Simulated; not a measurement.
# Which site? B in place of C in C(110) slab, H on the bottom face (120 atoms): runs compared

At which site of C(110) slab, H on the bottom face (120 atoms) does B in place of C cost least, and what about the site decides it?

Computed with an electronic-structure code: Kohn-Sham DFT, PBE+D3(BJ), PAW (set soft_2), plane waves.

### Step 1. The cell as built

The cell holds 120 atoms: 90 C and 30 H. Its edges and angles: a = 12.611 Å, b = 10.701 Å, c = 15.412 Å, α = 90.0°, β = 90.0°, γ = 90.0°. It derives from C (diamond-structure). Diamond-structure C (a = 3.567 Å), (110) slab of 3 atomic planes, 5 x 3 surface cells, H on the broken bonds of the bottom face, 12 Å of vacuum; displaced by a Gaussian of 0.02 Å. Regions: slab, 90 atoms (90 C); hydrogen, 30 atoms (30 H). Vacuum lies along c.

What the set-up can't give: The main run has no spin polarisation, so any moments at edges, vacancies or dangling bonds can't form in it. Sampling is at Γ alone, for a cell whose shortest periodic width is 11 Å. 80 of the 120 atoms are held fixed where they were built.

### Step 2. The reference run

The reference is a single point at the end of the relaxation.

Every defect cell starts from the geometry of this run and is relaxed in the fixed cell.

Its input, with most atom lines left out:

```yaml
crystal:
  lattice:
    - [12.61125, 0.0, 0.0]
    - [0.0, 10.701, 0.0]
    - [0.0, 0.0, 15.41223]
  atoms:
    - { symbol: C, position: [0.90047, 0.16544, 0.44672] }
    - { symbol: C, position: [0.99961, 0.08516, 0.44683] }
    - { symbol: C, position: [0.00217, 0.99974, 0.52846] }
    - { symbol: C, position: [0.89902, 0.25417, 0.52898] }
    - { symbol: C, position: [0.89976, 0.15875, 0.59866] }
    - { symbol: C, position: [0.00013, 0.09518, 0.59836] }
    - { symbol: C, position: [0.10217, 0.16836, 0.44729] }
    [... atom lines 8 to 120 left out ...]
kpoints:
  mp_grid: { grid: [1, 1, 1] }
hamiltonian:
  xc: pbe
  dispersion: d3bj
scf:
  occupations: { method: fermi_dirac, width: 0.05 }
output:
  forces: true
  populations: true
  dos:
    method: { smearing: { sigma: 0.1 } }
    de: 0.1
    projected:
      site_lists:
        C: [C]
        H: [H]
        hydrogen: [90, 91, 92, 93, 94, 95, 96, 97, 98, 99, 100, 101, 102, 103, 104, 105, 106, 107, 108, 109, 110, 111, 112, 113, 114, 115, 116, 117, 118, 119]
  eigenvalues: true
  write_density: true
  write_potential: true
  volumetric_format: npy
  elf: true
```

| Property | Result |
| --- | --- |
| free energy per atom | -191.8507 eV/atom |
| r.m.s. force component | 1.054 eV/Å |

Filled and empty levels are parted by 1.00 eV at Γ alone; the mesh holds the band edges only if they fold onto it, so the gap at this level can be narrower or closed, and states at the surface or the caps may set it.

### Step 3. The runs

Each row is one run, on 4 threads of AMD EPYC 9R45, shared host. The free energy is the program's total, comparable only between runs with the same functional, potentials and atoms.

```tsv
run	atoms	outcome	ionic steps, all passes	free energy (eV)	time	host memory (GiB)
Single point at the start	120	converged	-	-23008.478	6.8 s	2.2
Relaxation	120	converged	5	-23022.079	23 s	2.2
Single point at the relaxed geometry	120	converged	-	-23022.079	11 s	2.2
B on a site of C, site C59	120	converged	4	-22927.350	37 s	2.3
B on a site of C, site C16	120	converged	6	-22926.662	46 s	2.3
B on a site of C, site C42	120	converged	4	-22927.281	37 s	2.3
B on a site of C, site C71	120	converged	4	-22927.208	36 s	2.3
```

In some runs the program notes that the exchange-correlation potential is rough where the density is thin.

The surroundings of site C59, the cheapest one, after relaxation, nearest first, numbered as they follow in the input and with coordinates relative to it.

```tsv
atom	x	y	z	distance (Å)	bonds	Fx	Fy	Fz (eV/Å)
B59	0.00	-0.06	0.06	0.08	3	0.00	-0.01	-0.02
C58	-0.01	0.97	-1.11	1.48	4	0.47	1.51	-0.28
C60	1.35	-0.72	0.07	1.53	3	-0.01	0.00	0.03
C42	-1.35	-0.73	0.07	1.54	3	0.01	0.01	0.04
C57	1.25	-1.66	-1.09	2.35	4	0.44	-2.88	-0.34
C39	-1.25	-1.67	-1.09	2.35	4	-0.13	-2.15	-0.77
C55	0.01	0.11	-2.36	2.36	4	-1.06	-2.21	-0.06
C63	-1.26	1.81	-1.08	2.46	4	0.00	-0.01	0.02
C75	1.26	1.88	-1.12	2.53	4	-0.25	-2.55	1.07
C5	2.57	-0.01	0.00	2.57	3	-0.01	0.01	-0.02
C41	-2.58	-0.03	-0.01	2.58	3	0.01	0.00	-0.02
```

The column of bonds counts only the pairs C-C within 1.85 Å, C-H within 1.34 Å, C-B within 1.95 Å; other neighbours, such as metal atoms beside each other in a compound, aren't counted, and periodic images can show an atom twice.

Atoms held fixed keep their forces.

### Step 4. The sites compared

All these cells hold the same atoms, so their energies can be compared with no chemical potential.

```tsv
site	neighbours	mean distance (Å)	atoms within 6 Å	energy over the best site (eV)	before relaxation (eV)	gain on relaxing (eV)
C59	C3	1.45	85	0.00	0.00	0.48
C42	C3	1.44	85	0.07	0.06	0.47
C71	C3	1.45	86	0.14	0.14	0.49
C16	C4	1.53	93	0.69	0.51	0.30
```

Neighbours are those of the relaxed host within 1.85 Å (C-C), 1.34 Å (C-H); other pairs aren't counted.

### Step 5. Outcome

The cheapest site is C59 (3 neighbours, C3); the dearest, C16 (4 neighbours, C4), costs 0.69 eV more. By coordination the energies over the best site are 0.00 to 0.14 eV with 3 neighbours and 0.69 eV with 4 neighbours. Sites with the same first shell differ by up to 0.14 eV, from their geometry, farther neighbours or the strain of the held atoms. Relaxation gains 0.30 to 0.49 eV and leaves the best site the same.

Caveats: Defects are neutral and interact with their images. Held atoms near a site can't respond, which biases energies and gains. Only 4 of the 90 C sites were tried; unless symmetry makes the others alike to these, a cheaper one may exist. The change leaves an odd electron count, and these runs have no spin polarisation. The slab bears a dipole and has periodic images along its normal, so a spurious field crosses the vacuum. 80 atoms were held in place, and force statistics include the forces on them.

The DFT runs together took 3.3 min of wall time.

[Logs are printed without paths, hosts, clocks, repeated set-up lines and the standing remarks that a program may print on its own settings, such as how far it seeks lower states.]

[Hosts, paths, dates, database ids (printed as entryN), source tags and the programs' standing remarks are cut or masked in the printed files.]
